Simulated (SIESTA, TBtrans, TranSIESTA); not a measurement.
# 1,2-ethanedithiolate between two Ni chains: electron transport, part 2 of 2

How much does the conductance of 1,2-ethanedithiolate between two Ni chains change when one lead's moments are turned? The current runs along the third cell vector; the first and last atoms are layers of the leads.

SIESTA 5.4.2, TranSIESTA 5.4.2 and TBtrans 5.4.2; LDA, numerical atomic orbitals (SZP), PseudoDojo norm-conserving files converted to PSML; Green functions with half-infinite leads (the session's first sound run).

So far, conductance (G₀): step 4 (transmission at zero bias, case parallel) 0.138.

## 8. Transmission at zero bias, case antiparallel

This step: LDA, numerical atomic orbitals (SZP), PseudoDojo norm-conserving files converted to PSML; open system by non-equilibrium Green functions (TBtrans 5.4.2).

File TBT.fdf:

```
TS.Voltage 0 eV
%block TBT.k
  1 0 0 0.0
  0 1 0 0.0
  0 0 1 0.0
%endblock TBT.k
%block TBT.Contour.line
  from -2.0125 eV to 2.0125 eV
  delta 0.025 eV
  method mid-rule
%endblock TBT.Contour.line
TBT.T.Bulk true
TBT.DOS.Gf true
TBT.T.Eig 3
TBT.Elecs.Eta 0.0001 eV
TBT.DOS.A true
TBT.Current.Orb true
%include DEV.fdf
```

Command:

```bash
$ OMP_NUM_THREADS=1 mpirun -n 4 tbtrans TBT.fdf > antiparallel.tbt0.out
```

Wall time 2.1 s (4 MPI ranks of Arm Neoverse V2, shared host); peak memory 0.23 GiB.

Numbers from this step:

- transmission of spin up: 0.03165
- transmission of spin down: 0.03165
- conductance: 0.03220 G₀
- thermopower: 0.5147 μV/K

Each spin. The transmission, up = down by energy, zero at the Fermi level:

```tsv
energy (eV)	transmission, up = down
-2.000	0.165
-1.900	0.113
-1.800	0.0656
-1.700	0.0555
-1.600	0.682
-1.500	0.486
-1.400	0.359
-1.300	0.262
-1.250	0.873
-1.200	0.408
-1.100	0.427
-1.000	0.458
-0.900	0.456
-0.800	0.458
-0.700	0.562
-0.675	0.726
-0.600	0.105
-0.500	0.0534
-0.400	0.0404
-0.300	0.0357
-0.200	0.0383
-0.100	0.0332
0.000	0.0317
0.100	0.0284
0.200	0.0197
0.300	0.0158
0.400	0.0124
0.500	0.00920
0.600	0.00556
0.700	7.9e-4
0.800	6.1e-4
0.900	5.2e-4
1.000	4.5e-4
1.100	4.4e-4
1.200	3.8e-4
1.300	0.00307
1.400	0.00548
1.500	0.00755
1.600	0.00959
1.700	0.0117
1.800	0.0141
1.900	0.0167
2.000	0.0197
```

The conductance is 0.0322 G0, 0.23 times that of the case parallel. The largest eigenchannels at the Fermi level pass 0.032 and 0.032.

## 9. The open system under bias

This step: LDA, numerical atomic orbitals (SZP), PseudoDojo norm-conserving files converted to PSML; open system by non-equilibrium Green functions (TranSIESTA 5.4.2).

Moments antiparallel. At this level the bias starts from its own zero-bias density: 0.3 V.

File DEV.fdf:

```
SystemLabel DEV
NumberOfAtoms 20
NumberOfSpecies 4
%block ChemicalSpeciesLabel
  1 28 Ni
  2 16 S
  3 1 H
  4 6 C
%endblock ChemicalSpeciesLabel
LatticeConstant 1.0 Ang
%block LatticeVectors
  9.405324 0.000000 0.000000
  0.000000 9.000000 0.000000
  0.000000 0.000000 31.551191
%endblock LatticeVectors
AtomicCoordinatesFormat Ang
%block AtomicCoordinatesAndAtomicSpecies
  4.702662 4.500000 1.080000 1
  4.702662 4.500000 3.240000 1
  4.702662 4.500000 5.400000 1
  4.702662 4.500000 7.560000 1
  4.702662 4.500000 9.720000 1
  4.702662 4.500000 11.880000 1
  5.471674 5.231332 13.841294 2
  5.662393 3.371725 15.340352 3
  3.250001 4.106421 15.441768 3
  5.397665 4.426185 15.471673 4
  4.007660 4.573823 16.079517 4
  6.155324 4.893590 16.109422 3
  3.742934 5.628283 16.210840 3
  3.933649 3.768673 17.709895 2
  4.702662 4.500000 19.671191 1
  4.702662 4.500000 21.831191 1
  4.702662 4.500000 23.991191 1
  4.702662 4.500000 26.151191 1
  4.702662 4.500000 28.311191 1
  4.702662 4.500000 30.471191 1
%endblock AtomicCoordinatesAndAtomicSpecies
%block DM.InitSpin
  1 1.00
  2 1.00
  3 1.00
  4 1.00
  5 1.00
  6 1.00
  15 -1.00
  16 -1.00
  17 -1.00
  18 -1.00
  19 -1.00
  20 -1.00
%endblock DM.InitSpin
XC.Functional LDA
XC.Authors PW92
PAO.BasisSize SZP
PAO.EnergyShift 0.01 Ry
PAO.SplitNorm 0.15
Mesh.Cutoff 300 Ry
ElectronicTemperature 300 K
Spin polarized
MaxSCFIterations 120
SCF.MustConverge true
SCF.DM.Tolerance 0.002
SCF.H.Tolerance 0.03 eV
TS.SCF.DM.Tolerance 0.0001
TS.SCF.H.Tolerance 3.675e-04 Ry
SCF.Mixer.Method Pulay
SCF.Mixer.Weight 0.05
SCF.Mixer.History 4
WriteMullikenPop 1
%block kgrid.MonkhorstPack
  1 0 0 0.0
  0 1 0 0.0
  0 0 5 0.0
%endblock kgrid.MonkhorstPack
%block TS.Elecs
  Left
  Right
%endblock TS.Elecs
%block TS.Elec.Left
  HS ELEC.TSHS
  DM-init bulk
  chemical-potential Left
  semi-inf-direction -A3
  electrode-position 1
  bulk true
  Eta 0.0001 eV
  Out-of-core true
  tbt.Out-of-core false
%endblock TS.Elec.Left
%block TS.Elec.Right
  HS ELECR.TSHS
  DM-init bulk
  chemical-potential Right
  semi-inf-direction +A3
  electrode-position end -1
  bulk true
  Eta 0.0001 eV
  Out-of-core true
  tbt.Out-of-core false
%endblock TS.Elec.Right
%block TS.ChemPots
  Left
  Right
%endblock TS.ChemPots
%block TS.ChemPot.Left
  mu V/2
  contour.eq
    begin
      C-Left
      T-Left
    end
%endblock TS.ChemPot.Left
%block TS.Contour.C-Left
  part circle
  from -130.0 eV + V/2 to -10 kT + V/2
  points 40
  method g-legendre
%endblock TS.Contour.C-Left
%block TS.Contour.T-Left
  part tail
  from prev to inf
  points 10
  method g-fermi
%endblock TS.Contour.T-Left
%block TS.ChemPot.Right
  mu -V/2
  contour.eq
    begin
      C-Right
      T-Right
    end
%endblock TS.ChemPot.Right
%block TS.Contour.C-Right
  part circle
  from -130.0 eV - V/2 to -10 kT - V/2
  points 40
  method g-legendre
%endblock TS.Contour.C-Right
%block TS.Contour.T-Right
  part tail
  from prev to inf
  points 10
  method g-fermi
%endblock TS.Contour.T-Right
TS.Elecs.Neglect.Principal true
TS.Contours.Eq.Pole 2.5 eV
%block TS.Contours.nEq
  neq
%endblock TS.Contours.nEq
%block TS.Contour.nEq.neq
  part line
  from -|V|/2 - 5 kT to |V|/2 + 5 kT
  delta 0.02 eV
  method mid-rule
%endblock TS.Contour.nEq.neq
SaveElectrostaticPotential true
DM.UseSaveDM true
SolutionMethod transiesta
TS.Voltage 0.3 eV
TS.SCF.dQ.Converge false
TS.Contours.nEq.Eta 0.005 eV
```

Command:

```bash
$ OMP_NUM_THREADS=1 mpirun -n 4 siesta DEV.fdf > antiparallel.scf0.3.out
```

It took 64 s on 4 MPI ranks; peak memory 1.2 GiB.

Under bias the cycle did not settle; smaller steps in voltage or gentler mixing are the usual cure. The sweep ends here.

## 10. Magnetoresistance

This step: magnetoresistance from the two alignments (SIESTA post-processed).

The two alignments give the magnetoresistance, (G parallel − G antiparallel) / G antiparallel.

This step gave:

```
conductance, parallel     : 0.1382 G₀
conductance, antiparallel : 0.03220 G₀
magnetoresistance         : 329.1 %
```

## 11. Results

```json
{
  "conductance, parallel": "0.138 G₀",
  "conductance, antiparallel": "0.0322 G₀",
  "magnetoresistance": "329 %"
}
```

In words: Turning one lead's moments takes the conductance from 0.138 to 0.0322 G0, a magnetoresistance of (0.1382 − 0.03220) / 0.03220 = 329 %. In the case parallel the junction passes 4.0 % of what the lead's channels allow. Its spin polarisation (up − down)/(up + down) at the Fermi level is -98 %, and it runs from -99 to -98 % within 0.08 eV. If each spin's transmission were a product of one factor from each lead, as in Julliere's model, opposed leads would pass √(T↑T↓) a spin and the ratio would be 459 %, near the computed value. The geometry stands as built, unrelaxed; at zero bias the first case bears forces up to 3.0 eV/Å on atoms away from the electrode layers. Semilocal functionals misplace molecular levels, as a rule towards the Fermi level. The leads are evenly spaced chains of single atoms, an idealisation: real ones can dimerise or buckle. Moments are collinear throughout. Of the session's 10 records, 1 is not shown: repeated electrode runs and relaxations, cycles of the same form as earlier ones, some side tests of settings, or summaries that rest on unsound runs.

[Logs are printed without paths, hosts, clocks, repeated set-up lines and the standing remarks that a program may print on its own settings, such as how far it seeks lower states.]

[Hosts, paths, dates, database ids (printed as entryN), source tags and the programs' standing remarks are cut or masked in the printed files.]
